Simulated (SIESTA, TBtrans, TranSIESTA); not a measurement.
# C chain with one bond drawn out by 1.4 Å: electron transport, part 2 of 2

Aim: the current through C chain with one bond drawn out by 1.4 Å as the bias grows, with the potential solved under bias. The current runs along the third cell vector; the first and last atoms are layers of the leads.

SIESTA 5.4.2, TranSIESTA 5.4.2 and TBtrans 5.4.2; PBEsol, numerical atomic orbitals (SZP), PseudoDojo norm-conserving files converted to PSML; Green functions with half-infinite leads (the session's first sound run).

So far, transmission at the Fermi level: step 4 (T(E) at 0 V) 0.0292; step 6 (bias -0.3 V) 0.0303; step 8 (bias -0.6 V) 0.0317.

**9. Self-consistent junction under bias, bias -0.9 V (continued)**

Electrostatic, mean over the points within 1.5 Å of the atoms' projections. Potential energy less that at 0 V, bias -0.9 V against z:

| z (Å) | potential energy less that at 0 V, bias -0.9 V (eV) |
| --- | --- |
| 0 | -0.450 |
| 1 | -0.425 |
| 2 | -0.403 |
| 3 | -0.383 |
| 4 | -0.367 |
| 5 | -0.359 |
| 6 | -0.366 |
| 7 | -0.419 |
| 8 | -0.455 |
| 9 | -0.407 |
| 10 | -0.503 |
| 11 | -0.327 |
| 12 | -0.0963 |
| 13 | 0.332 |
| 14 | 0.309 |
| 15 | 0.318 |
| 16 | 0.316 |
| 17 | 0.326 |
| 18 | 0.349 |
| 19 | 0.376 |
| 20 | 0.404 |
| 21 | 0.431 |

The open region is not held to a fixed charge; it ends 0.038 electron under neutrality, which can shift levels.

**10. Side by side**

Results by setting:

| bias (V) | excess charge of the open region (e) |
| --- | --- |
| -0.9 | -0.038 |
| -0.6 | -0.0327 |
| -0.3 | -0.0269 |

The runs together. Potential energy less that at 0 V against z:

| z (Å) | -0.9 (eV) | -0.6 (eV) | -0.3 (eV) |
| --- | --- | --- | --- |
| 0 | -0.450 | -0.300 | -0.150 |
| 1 | -0.425 | -0.283 | -0.141 |
| 2 | -0.403 | -0.266 | -0.132 |
| 3 | -0.383 | -0.252 | -0.125 |
| 4 | -0.367 | -0.239 | -0.118 |
| 5 | -0.359 | -0.231 | -0.112 |
| 6 | -0.366 | -0.229 | -0.110 |
| 7 | -0.419 | -0.255 | -0.119 |
| 8 | -0.455 | -0.285 | -0.137 |
| 9 | -0.407 | -0.269 | -0.133 |
| 10 | -0.503 | -0.337 | -0.157 |
| 11 | -0.327 | -0.216 | -0.0952 |
| 12 | -0.0963 | -0.0638 | -0.0202 |
| 13 | 0.332 | 0.222 | 0.113 |
| 14 | 0.309 | 0.190 | 0.0982 |
| 15 | 0.318 | 0.194 | 0.0970 |
| 16 | 0.316 | 0.200 | 0.0992 |
| 17 | 0.326 | 0.211 | 0.105 |
| 18 | 0.349 | 0.228 | 0.114 |
| 19 | 0.376 | 0.248 | 0.124 |
| 20 | 0.404 | 0.267 | 0.133 |
| 21 | 0.431 | 0.287 | 0.143 |

**11. Transmission and current under bias, bias -0.9 V**

This step: PBEsol, numerical atomic orbitals (SZP), PseudoDojo norm-conserving files converted to PSML; open system by non-equilibrium Green functions (TBtrans 5.4.2).

File TBT.fdf:

```
TS.Voltage -0.9 eV
%block TBT.k
  1 0 0 0.0
  0 1 0 0.0
  0 0 1 0.0
%endblock TBT.k
%block TBT.Contour.line
  from -2.0125 eV to 2.0125 eV
  delta 0.025 eV
  method mid-rule
%endblock TBT.Contour.line
TBT.T.Bulk true
TBT.DOS.Gf true
TBT.T.Eig 3
TBT.Elecs.Eta 0.0001 eV
TBT.DOS.A true
TBT.Current.Orb true
%include DEV.fdf
```

Command:

```console
$ OMP_NUM_THREADS=1 mpirun -n 2 tbtrans TBT.fdf > main.tbt-0.9.out
```

Wall time 2.2 s (2 MPI ranks of Arm Neoverse V1, shared host); peak memory 0.19 GiB.

One spin; bias -0.9 V. The transmission by energy, zero at the mean Fermi level:

| energy (eV) | transmission |
| --- | --- |
| -2.000 | 0.0123 |
| -1.800 | 0.0144 |
| -1.600 | 0.0166 |
| -1.400 | 0.0188 |
| -1.200 | 0.0210 |
| -1.000 | 0.0233 |
| -0.800 | 0.0254 |
| -0.600 | 0.0275 |
| -0.400 | 0.0294 |
| -0.200 | 0.0313 |
| 0.000 | 0.0330 |
| 0.200 | 0.0346 |
| 0.400 | 0.0362 |
| 0.600 | 0.0376 |
| 0.800 | 0.0389 |
| 1.000 | 0.0402 |
| 1.200 | 0.0415 |
| 1.400 | 0.0427 |
| 1.600 | 0.0439 |
| 1.800 | 0.0451 |
| 2.000 | 0.0463 |

The current is -2.30 μA for both spins, so I/V is 0.0329 G0. TBtrans prints one spin, half of that.

**12. Side by side**

The series side by side:

| bias (V) | current (A, both spins) |
| --- | --- |
| -0.9 | -2.30e-6 |
| -0.6 | -1.47e-6 |
| -0.3 | -7.04e-7 |

The runs together. Table of transmission by energy, zero at the mean Fermi level:

| energy (eV) | -0.9 | -0.6 | -0.3 |
| --- | --- | --- | --- |
| -2.000 | 0.0123 | 0.0115 | 0.0106 |
| -1.900 | 0.0134 | 0.0125 | 0.0115 |
| -1.800 | 0.0144 | 0.0135 | 0.0125 |
| -1.700 | 0.0155 | 0.0146 | 0.0135 |
| -1.600 | 0.0166 | 0.0157 | 0.0146 |
| -1.500 | 0.0177 | 0.0167 | 0.0156 |
| -1.400 | 0.0188 | 0.0178 | 0.0167 |
| -1.300 | 0.0199 | 0.0189 | 0.0178 |
| -1.200 | 0.0210 | 0.0200 | 0.0189 |
| -1.100 | 0.0222 | 0.0211 | 0.0199 |
| -1.000 | 0.0233 | 0.0222 | 0.0210 |
| -0.900 | 0.0243 | 0.0232 | 0.0220 |
| -0.800 | 0.0254 | 0.0243 | 0.0231 |
| -0.700 | 0.0265 | 0.0253 | 0.0241 |
| -0.600 | 0.0275 | 0.0263 | 0.0250 |
| -0.500 | 0.0285 | 0.0273 | 0.0260 |
| -0.400 | 0.0294 | 0.0282 | 0.0269 |
| -0.300 | 0.0304 | 0.0291 | 0.0278 |
| -0.200 | 0.0313 | 0.0300 | 0.0287 |
| -0.100 | 0.0322 | 0.0309 | 0.0295 |
| 0.000 | 0.0330 | 0.0317 | 0.0303 |
| 0.100 | 0.0338 | 0.0325 | 0.0311 |
| 0.200 | 0.0346 | 0.0333 | 0.0318 |
| 0.300 | 0.0354 | 0.0340 | 0.0326 |
| 0.400 | 0.0362 | 0.0347 | 0.0332 |
| 0.500 | 0.0369 | 0.0354 | 0.0339 |
| 0.600 | 0.0376 | 0.0361 | 0.0346 |
| 0.700 | 0.0383 | 0.0368 | 0.0352 |
| 0.800 | 0.0389 | 0.0374 | 0.0358 |
| 0.900 | 0.0396 | 0.0380 | 0.0364 |
| 1.000 | 0.0402 | 0.0386 | 0.0370 |
| 1.100 | 0.0409 | 0.0392 | 0.0376 |
| 1.200 | 0.0415 | 0.0398 | 0.0381 |
| 1.300 | 0.0421 | 0.0404 | 0.0387 |
| 1.400 | 0.0427 | 0.0410 | 0.0393 |
| 1.500 | 0.0433 | 0.0416 | 0.0398 |
| 1.600 | 0.0439 | 0.0422 | 0.0404 |
| 1.700 | 0.0445 | 0.0427 | 0.0409 |
| 1.800 | 0.0451 | 0.0433 | 0.0415 |
| 1.900 | 0.0457 | 0.0439 | 0.0421 |
| 2.000 | 0.0463 | 0.0445 | 0.0426 |

**13. Current against voltage**

This step: PBEsol, numerical atomic orbitals (SZP), PseudoDojo norm-conserving files converted to PSML; open system by non-equilibrium Green functions (SIESTA post-processed).

The currents of all voltages are gathered, beside the estimate that a fixed zero-bias T(E) would give.

The current through one cell, both spins by bias:

| bias (V) | self-consistent (μA) | from the zero-bias transmission (μA) |
| --- | --- | --- |
| 0.000 | 0 | 0 |
| -0.300 | -0.704 | -0.678 |
| -0.600 | -1.47 | -1.35 |
| -0.900 | -2.30 | -2.03 |

**14. Summary of results**

```json
{
  "conductance, first run": "0.0292 G₀",
  "current at -0.9 V, first run": "-2.30 μA"
}
```

In words: The junction conducts 0.0292 G0 at zero bias and carries -2.30 μA at -0.9 V. The junction passes 1.5 % of what the lead's channels allow, which is tunnelling. At -0.9 V the self-consistent current is 1.1 times what the zero-bias transmission gives. The geometry stands as built, unrelaxed. The leads are evenly spaced chains of single atoms, an idealisation: real ones can dimerise or buckle, and some carry moments.

[Logs are printed without paths, hosts, clocks, repeated set-up lines and the standing remarks that a program may print on its own settings, such as how far it seeks lower states.]

[Hosts, paths, dates, database ids (printed as entryN), source tags and the programs' standing remarks are cut or masked in the printed files.]
